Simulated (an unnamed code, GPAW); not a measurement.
# Cutoff, mesh and smearing for N/W(100)

Aim: the settings at which the work function of N/W(100) stops moving.

Calculated with GPAW 26.7.0 and the unnamed code; unnamed-code plane waves; slab in vacuum with a dipole correction, relaxation; PAW set soft_1, in the first sound run; inputs show where later runs differ.

Most raw output is cut from this account.

**1. Starting point**

The cell holds 6 atoms: 5 W and 1 N. Its edges and angles: a = 3.160 Å, b = 3.160 Å, c = 24.980 Å, α = 90.0°, β = 90.0°, γ = 90.0°. Vacuum lies along c.

Coordinates:

```cif
data_structure
_symmetry_space_group_name_H-M 'P 1'
_symmetry_Int_Tables_number 1
_cell_length_a 3.1600
_cell_length_b 3.1600
_cell_length_c 24.9804
_cell_angle_alpha 90.000
_cell_angle_beta 90.000
_cell_angle_gamma 90.000
_cell_volume 249.44
loop_
_atom_site_label
_atom_site_type_symbol
_atom_site_fract_x
_atom_site_fract_y
_atom_site_fract_z
_atom_site_occupancy
W1 W 0.00000 0.00000 0.36028 1
W2 W 0.50000 0.50000 0.42353 1
W3 W 0.00000 0.00000 0.48678 1
W4 W 0.50000 0.50000 0.55003 1
W5 W 0.00000 0.00000 0.61328 1
N6 N 0.50000 0.50000 0.63972 1
```

**2. Relaxation**

Forces are removed first; all later runs use this geometry. The lowest 2 atoms are held at bulk positions and keep their forces.

File input.yaml:

```yaml
crystal:
  lattice:
    - [3.16, 0.0, 0.0]
    - [0.0, 3.16, 0.0]
    - [0.0, 0.0, 24.9803786792]
  atoms:
    - { symbol: W, position: [0.0, 0.0, 0.360282769] }
    - { symbol: W, position: [0.5, 0.5, 0.4235324106] }
    - { symbol: W, position: [0.0, 0.0, 0.4867820523] }
    - { symbol: W, position: [0.5, 0.5, 0.5500316939] }
    - { symbol: W, position: [0.0, 0.0, 0.6132813356] }
    - { symbol: "N", position: [0.5, 0.5, 0.639717231] }
kpoints:
  mp_grid: { grid: [10, 10, 1] }
hamiltonian:
  xc: pbe
  pseudopotentials: { kind: paw, paw: { folder: soft_1 } }
scf:
  occupations: { method: fermi_dirac, width: 0.1 }
efield:
  axis: 3
  dipole_correction: true
  ramp_width: 0.05
relax:
  f_tol: 0.02
  max_steps: 60
  constraints: [{ sites: [0, 1] }]
output:
  write_potential: true
  write_density: true
  volumetric_format: npy
```

The run is started by

```sh
> dft run input.yaml --threads 4 --pin off --max-ram 8192MiB --backend cpu --events-out ev --progress --plain --runs-dir out
```

Elapsed: 17 s, on 4 threads of Intel Xeon Platinum 8375C at 2.90GHz (Ice Lake), shared host; peak memory 0.73 GiB; 67 s of CPU time.

This run has no spin polarisation although its electron count is odd.

The steps of the relaxation:

| step | energy less that of the first step (eV) | largest force component (eV/Å) |
| --- | --- | --- |
| 1 | 0.0000 | 2.2144 |
| 2 | -0.1982 | 1.3760 |
| 3 | -0.2489 | 0.3645 |
| 4 | -0.2562 | 0.0390 |
| 5 | -0.2563 | 0.0045 |

Forces are held to the 8 operations that the run works with; a distortion that breaks them can't arise in this run.

The atoms that moved most (Å):

| atom | dx | dy | dz | length |
| --- | --- | --- | --- | --- |
| W5 | 0.000 | 0.000 | 0.209 | 0.209 |
| N6 | 0.000 | 0.000 | -0.116 | 0.116 |
| W3 | 0.000 | 0.000 | 0.029 | 0.029 |
| W4 | 0.000 | 0.000 | 0.020 | 0.020 |

The relaxed structure:

```cif
data_structure
_symmetry_space_group_name_H-M 'P 1'
_symmetry_Int_Tables_number 1
_cell_length_a 3.1600
_cell_length_b 3.1600
_cell_length_c 24.9804
_cell_angle_alpha 90.000
_cell_angle_beta 90.000
_cell_angle_gamma 90.000
_cell_volume 249.44
loop_
_atom_site_label
_atom_site_type_symbol
_atom_site_fract_x
_atom_site_fract_y
_atom_site_fract_z
_atom_site_occupancy
W1 W 0.00000 0.00000 0.36028 1
W2 W 0.50000 0.50000 0.42353 1
W3 W 0.00000 0.00000 0.48793 1
W4 W 0.50000 0.50000 0.55085 1
W5 W 0.00000 0.00000 0.62164 1
N6 N 0.50000 0.50000 0.63506 1
```

This step gave:

| Quantity | Value |
| --- | --- |
| free energy | -52310.1237 eV |
| smearing term TS | 0.1849 eV |
| symmetry operations | 8 |
| upper work function | 3.555 eV |
| lower work function | 4.194 eV |
| dipole along the normal | 0.03528 e·Å |
| dipole field | 0.02560 V/Å |
| vacuum level above | 8.558 eV |
| vacuum level below | 9.198 eV |

The electrostatic potential energy of an electron (with the applied field's), less the Fermi level, planar mean oscillates, so the rows of the table below give means over windows of 1.53 Å about each position, cut where the curve ends. Its maxima inside the range that stand out by 2 % of the span (Å: eV): 9.9: -9.13, 11.4: -9.14, 12.9: -9.83, 14.6: -7.10. Its minima: 9.0: -12.3, 10.5: -12.8, 12.2: -12.9, 13.7: -13.0, 15.7: -19.8.

The electrostatic potential energy of an electron (with the applied field's), less the Fermi level, planar mean by z; means over each step:

| z (Å) | electrostatic potential energy of an electron (with the applied field's), less the Fermi level, planar mean (eV) |
| --- | --- |
| 0.77 | 4.13 |
| 2.29 | 4.19 |
| 3.82 | 4.19 |
| 5.35 | 4.17 |
| 6.88 | 3.56 |
| 8.41 | -6.19 |
| 9.95 | -11.0 |
| 11.47 | -11.1 |
| 13.00 | -11.5 |
| 14.53 | -10.4 |
| 16.06 | -11.7 |
| 17.59 | 2.96 |
| 19.12 | 3.54 |
| 20.65 | 3.55 |
| 22.18 | 3.55 |
| 23.71 | 3.56 |

The valence density, planar mean oscillates, so the rows of the table below give means over windows of 1.6 Å about each position, cut where the curve ends. Its maxima inside the range that stand out by 2 % of the span (Å: e/Å³): 9.0: 1.11, 10.5: 1.13, 12.2: 1.14, 13.7: 1.12, 15.7: 1.46. Its minima: 9.9: 0.591, 11.4: 0.541, 13.0: 0.591, 14.6: 0.459.

The valence density, planar mean by z; means over each step:

z (Å), valence density, planar mean (e/Å³) and a bar:
```
     4.00       0.00 
     5.60       0.00 
     7.20       0.04 #
     8.80       0.77 #######################
    10.40       0.88 ###########################
    12.00       0.88 ###########################
    13.60       0.87 ###########################
    15.20       0.98 ##############################
    16.80       0.28 #########
    18.40       0.00 
    20.00       0.00
```

The relaxation lowered the energy of the cell by 0.256 eV.

**3. The slab's potential**

With the geometry fixed, the planar mean of the potential gives the vacuum level on each side.

This step: GPAW, PAW setups; slab in vacuum (GPAW 26.7.0).

File run.py:

```python
import json
import numpy as np
from ase import Atoms
from gpaw import GPAW, PW

slab = Atoms(
    ['W', 'W', 'W', 'W', 'W', 'N'],
    positions=[
        [0.00000, 0.00000, 9.00000],
        [1.58000, 1.58000, 10.58000],
        [0.00000, 0.00000, 12.18858],
        [1.58000, 1.58000, 13.76036],
        [0.00000, -0.00000, 15.52877],
        [1.58000, 1.58000, 15.86403]],
    cell=[[3.16, 0.0, 0.0], [0.0, 3.16, 0.0], [0.0, 0.0, 24.98038]],
    pbc=[True, True, False])

slab.calc = GPAW(mode=PW(500), xc='PBE', kpts={'size': (10, 10, 1), 'gamma': True},
                 occupations={'name': 'fermi-dirac', 'width': 0.1}, nbands='160%',
                 convergence={'density': 1e-05}, maxiter=200,
                 poissonsolver={'dipolelayer': 'xy'},
                 symmetry={'tolerance': 1e-3}, txt='slab.txt')
result = {}
energy = slab.get_potential_energy()
fermi = slab.calc.get_fermi_level()
v = slab.calc.get_electrostatic_potential().mean((0, 1)) - fermi
n = slab.calc.get_pseudo_density().mean((0, 1))
L = slab.cell[2, 2]
z = np.arange(len(v)) * L / len(v)
low, high = slab.positions[:, 2].min(), slab.positions[:, 2].max()
below, above = np.interp([low - 6.8, high + 6.8], z, v)
slopes = [np.interp(x, z, np.gradient(v, z)) for x in (low - 6.8, high + 6.8)]
eps = np.array([[slab.calc.get_eigenvalues(k, s) for k in range(len(slab.calc.get_ibz_k_points()))]
                for s in range(slab.calc.get_number_of_spins())]) - fermi
top, bottom = eps[eps < 0].max(), eps[eps > 0].min()
dipole = slab.get_dipole_moment()[2]
print(f'energy {energy:.4f} eV, Fermi level {fermi:.4f} eV, dipole {dipole:.5f} e A')
print(f'potential 6.8 A off the faces, from the Fermi level: lower {below:.4f} eV, upper {above:.4f} eV')
print(f'slope of the potential there: lower {slopes[0]:.5f}, upper {slopes[1]:.5f} eV/A')
print(f'nearest levels on the mesh: {top:.4f} and {bottom:.4f} eV')
print('magnetic moment', round(slab.get_magnetic_moment(), 3))
result.update(energy=energy, fermi=fermi, dipole=dipole, below=below, above=above, slopes=slopes, edges=[top, bottom],
              z=z.tolist(), v=v.tolist(), n=n.tolist(), positions=slab.positions.tolist(),
              forces=slab.get_forces(apply_constraint=False).tolist(), moments=slab.get_magnetic_moments().tolist())
json.dump(result, open('result.json', 'w'))
```

The run is started by

```sh
> OMP_NUM_THREADS=1 OPENBLAS_NUM_THREADS=1 python run.py
```

Numbers from this step:

| Property | Result |
| --- | --- |
| dipole along the normal | 0.03495 e·Å |
| levels nearest the Fermi level on the mesh | -0.001407, 0.008356 eV from the Fermi level |
| upper work function | 3.561 eV |
| lower work function | 4.200 eV |

The electrostatic potential energy of an electron (without an applied field's), less the Fermi level, planar mean oscillates, so the rows of the table below give means over windows of 1.57 Å about each position, cut where the curve ends. Its maxima inside the range that stand out by 2 % of the span (Å: eV): 9.8: -8.52, 11.4: -8.59, 13.0: -9.24, 14.6: -6.64. Its minima: 9.0: -19.9, 10.5: -20.5, 12.2: -20.6, 13.8: -20.7, 15.7: -28.6.

Electrostatic potential energy of an electron (without an applied field's), less the Fermi level, planar mean against z; means over each step:

| z (Å) | electrostatic potential energy of an electron (without an applied field's), less the Fermi level, planar mean (eV) |
| --- | --- |
| 0.79 | 4.16 |
| 2.35 | 4.20 |
| 3.92 | 4.20 |
| 5.49 | 4.17 |
| 7.06 | 3.24 |
| 8.63 | -11.1 |
| 10.20 | -14.3 |
| 11.77 | -14.4 |
| 13.34 | -14.7 |
| 14.91 | -14.6 |
| 16.48 | -7.73 |
| 18.05 | 3.37 |
| 19.62 | 3.56 |
| 21.19 | 3.56 |
| 22.76 | 3.56 |
| 24.33 | 3.59 |

The pseudo valence density, planar mean oscillates, so the rows of the table below give means over windows of 1.57 Å about each position, cut where the curve ends. Its maxima inside the range that stand out by 2 % of the span (Å: e/Å³): 9.1: 1.32, 10.5: 1.36, 12.2: 1.37, 13.7: 1.33, 15.5: 1.66. Its minima: 9.8: 0.532, 11.5: 0.514, 13.0: 0.528, 14.6: 0.436.

Table of pseudo valence density, planar mean by z; means over each step:

| z (Å) | pseudo valence density, planar mean (e/Å³) |
| --- | --- |
| 3.92 | 2.7e-5 |
| 5.49 | 8.4e-4 |
| 7.06 | 0.0261 |
| 8.63 | 0.719 |
| 10.20 | 0.884 |
| 11.77 | 0.877 |
| 13.34 | 0.880 |
| 14.91 | 0.873 |
| 16.48 | 0.517 |
| 18.05 | 0.00689 |
| 19.62 | 1.4e-4 |

Force by atom:

| atom | x (eV/Å) | y (eV/Å) | z (eV/Å) | size |
| --- | --- | --- | --- | --- |
| W1 | 0.00 | 0.00 | 1.47 | 1.47 |
| W2 | 0.00 | 0.00 | -1.46 | 1.46 |
| W3 | 0.00 | 0.00 | 0.00 | 0.00 |
| W4 | 0.00 | 0.00 | -0.03 | 0.03 |
| W5 | 0.00 | 0.00 | -0.03 | 0.03 |
| N6 | 0.00 | 0.00 | 0.08 | 0.08 |

The potential is flat to 4.3e-4 eV/Å where it is read, so the vacuum is wide enough. The geometry is the other program's minimum; here the largest force on a free atom is 0.081 eV/Å.

**4. Cutoff 200**

The cutoff limits how sharply the smooth valence waves can vary, which tells mostly near the atoms.

Edit run.py of step 3 so:

```diff
@@ -17,3 +17,3 @@
 
-slab.calc = GPAW(mode=PW(500), xc='PBE', kpts={'size': (10, 10, 1), 'gamma': True},
+slab.calc = GPAW(mode=PW(200), xc='PBE', kpts={'size': (10, 10, 1), 'gamma': True},
                  occupations={'name': 'fermi-dirac', 'width': 0.1}, nbands='160%',
```

The run finished. A setting was moved off its sound value on purpose, so it serves as a test and not as the result.

The fault put into the input: a cutoff under that of the base run: the energy of the cell lies 13 eV from the base value (ecut = 200).

The two runs compared:

| quantity | this run | sound run | difference |
| --- | --- | --- | --- |
| dipole along the normal (e·Å) | 0.032970 | 0.034947 | -0.00198 |
| upper work function (eV) | 3.6457 | 3.5613 | 0.0844 |
| lower work function (eV) | 4.2233 | 4.2000 | 0.0233 |

One result that differs is the dipole along the normal, 0.0330 e·Å against 0.0349 e·Å.

**5. Cutoff 300**

Edit run.py of step 4 so:

```diff
@@ -17,3 +17,3 @@
 
-slab.calc = GPAW(mode=PW(200), xc='PBE', kpts={'size': (10, 10, 1), 'gamma': True},
+slab.calc = GPAW(mode=PW(300), xc='PBE', kpts={'size': (10, 10, 1), 'gamma': True},
                  occupations={'name': 'fermi-dirac', 'width': 0.1}, nbands='160%',
```

The run finished. A setting was moved off its sound value on purpose, so it serves as a test and not as the result.

The fault put into the input: a cutoff under that of the base run: the energy of the cell lies 4.9 eV from the base value (ecut = 300).

The two runs compared:

| quantity | this run | sound run | difference |
| --- | --- | --- | --- |
| dipole along the normal (e·Å) | 0.034481 | 0.034947 | -4.7e-4 |
| upper work function (eV) | 3.5822 | 3.5613 | 0.0209 |
| lower work function (eV) | 4.2090 | 4.2000 | 0.00900 |

**6. Cutoff 700: ecut = 700**

Edit run.py of step 5 so:

```diff
@@ -17,3 +17,3 @@
 
-slab.calc = GPAW(mode=PW(300), xc='PBE', kpts={'size': (10, 10, 1), 'gamma': True},
+slab.calc = GPAW(mode=PW(700), xc='PBE', kpts={'size': (10, 10, 1), 'gamma': True},
                  occupations={'name': 'fermi-dirac', 'width': 0.1}, nbands='160%',
```

This step gave:

| Quantity | Value |
| --- | --- |
| dipole along the normal | 0.03524 e·Å |
| levels nearest the Fermi level on the mesh | -0.002162, 0.008254 eV from the Fermi level |
| upper work function | 3.560 eV |
| lower work function | 4.197 eV |

The electrostatic potential energy of an electron (without an applied field's), less the Fermi level, planar mean oscillates, so the rows of the table below give means over windows of 1.64 Å about each position, cut where the curve ends. Its maxima inside the range that stand out by 2 % of the span (Å: eV): 9.8: -8.54, 11.4: -8.60, 13.0: -9.23, 14.6: -6.67. Its minima: 9.0: -19.9, 10.5: -20.5, 12.2: -20.7, 13.7: -20.7, 15.7: -28.5.

Electrostatic potential energy of an electron (without an applied field's), less the Fermi level, planar mean against z; means over each step:

| z (Å) | electrostatic potential energy of an electron (without an applied field's), less the Fermi level, planar mean (eV) |
| --- | --- |
| 0.82 | 4.16 |
| 2.46 | 4.20 |
| 4.10 | 4.20 |
| 5.74 | 4.14 |
| 7.38 | 2.21 |
| 9.02 | -13.0 |
| 10.66 | -14.2 |
| 12.30 | -14.4 |
| 13.94 | -13.8 |
| 15.58 | -18.2 |
| 17.22 | 1.79 |
| 18.86 | 3.53 |
| 20.50 | 3.56 |
| 22.14 | 3.56 |
| 23.78 | 3.56 |

The pseudo valence density, planar mean oscillates, so the rows of the table below give means over windows of 1.56 Å about each position, cut where the curve ends. Its maxima inside the range that stand out by 2 % of the span (Å: e/Å³): 9.1: 1.33, 10.6: 1.35, 12.2: 1.37, 13.7: 1.35, 15.6: 1.66. Its minima: 9.8: 0.535, 11.4: 0.501, 13.0: 0.528, 14.7: 0.440.

The pseudo valence density, planar mean by z; means over each step:

| z (Å) | pseudo valence density, planar mean (e/Å³) |
| --- | --- |
| 3.90 | 2.4e-5 |
| 5.46 | 7.6e-4 |
| 7.02 | 0.0228 |
| 8.58 | 0.697 |
| 10.14 | 0.885 |
| 11.70 | 0.870 |
| 13.26 | 0.883 |
| 14.82 | 0.826 |
| 16.38 | 0.620 |
| 17.94 | 0.00916 |
| 19.50 | 1.8e-4 |
| 21.06 | 6.8e-6 |

Force by atom:

| atom | x (eV/Å) | y (eV/Å) | z (eV/Å) | size |
| --- | --- | --- | --- | --- |
| W1 | 0.00 | 0.00 | 1.47 | 1.47 |
| W2 | 0.00 | 0.00 | -1.46 | 1.46 |
| W3 | 0.00 | 0.00 | 0.01 | 0.01 |
| W4 | 0.00 | 0.00 | 0.00 | 0.00 |
| W5 | 0.00 | 0.00 | -0.01 | 0.01 |
| N6 | 0.00 | 0.00 | -0.01 | 0.01 |

The upper face's work function is 3.560 eV, against 3.561 eV in the first plane-wave PBE run at this geometry.

**7. K mesh 3×3**

The mesh in the plane samples the bands: a metal's Fermi level needs it dense, and band edges must lie on it.

Edit run.py of step 6 so:

```diff
@@ -17,3 +17,3 @@
 
-slab.calc = GPAW(mode=PW(700), xc='PBE', kpts={'size': (10, 10, 1), 'gamma': True},
+slab.calc = GPAW(mode=PW(500), xc='PBE', kpts={'size': (3, 3, 1), 'gamma': True},
                  occupations={'name': 'fermi-dirac', 'width': 0.1}, nbands='160%',
```

The run finished with changed settings (kpts = [3, 3]); it serves as a test.

Side by side:

| quantity | this run | sound run | difference |
| --- | --- | --- | --- |
| dipole along the normal (e·Å) | 0.058594 | 0.034947 | 0.0236 |
| upper work function (eV) | 3.4652 | 3.5613 | -0.0962 |
| lower work function (eV) | 4.5322 | 4.2000 | 0.332 |

The two runs differ clearly in the dipole along the normal: 0.0586 e·Å against 0.0349 e·Å.

**8. K mesh 6×6**

Edit run.py of step 7 so:

```diff
@@ -17,3 +17,3 @@
 
-slab.calc = GPAW(mode=PW(500), xc='PBE', kpts={'size': (3, 3, 1), 'gamma': True},
+slab.calc = GPAW(mode=PW(500), xc='PBE', kpts={'size': (6, 6, 1), 'gamma': True},
                  occupations={'name': 'fermi-dirac', 'width': 0.1}, nbands='160%',
```

The run finished with changed settings (kpts = [6, 6]); it serves as a test.

The two runs compared:

| quantity | this run | sound run | difference |
| --- | --- | --- | --- |
| dipole along the normal (e·Å) | 0.030644 | 0.034947 | -0.00430 |
| upper work function (eV) | 3.5891 | 3.5613 | 0.0278 |
| lower work function (eV) | 4.1498 | 4.2000 | -0.0502 |

The two runs differ clearly in the dipole along the normal: 0.0306 e·Å against 0.0349 e·Å.

**9. K mesh 15×15: kpts = [15, 15]**

Edit run.py of step 8 so:

```diff
@@ -17,3 +17,3 @@
 
-slab.calc = GPAW(mode=PW(500), xc='PBE', kpts={'size': (6, 6, 1), 'gamma': True},
+slab.calc = GPAW(mode=PW(500), xc='PBE', kpts={'size': (15, 15, 1), 'gamma': True},
                  occupations={'name': 'fermi-dirac', 'width': 0.1}, nbands='160%',
```

This step gave:

```
dipole along the normal                    : 0.03412 e·Å
levels nearest the Fermi level on the mesh : -7.57e-4, 0.005463 eV from the Fermi level
upper work function                        : 3.563 eV
lower work function                        : 4.186 eV
```

The upper face's work function is 3.563 eV, against 3.561 eV in the first plane-wave PBE run at this geometry.

(Continued in part 2 of 2.)

[Logs are printed without paths, hosts, clocks, repeated set-up lines and the standing remarks that a program may print on its own settings, such as how far it seeks lower states.]

[Hosts, paths, dates, database ids (printed as entryN), source tags and the programs' standing remarks are cut or masked in the printed files.]
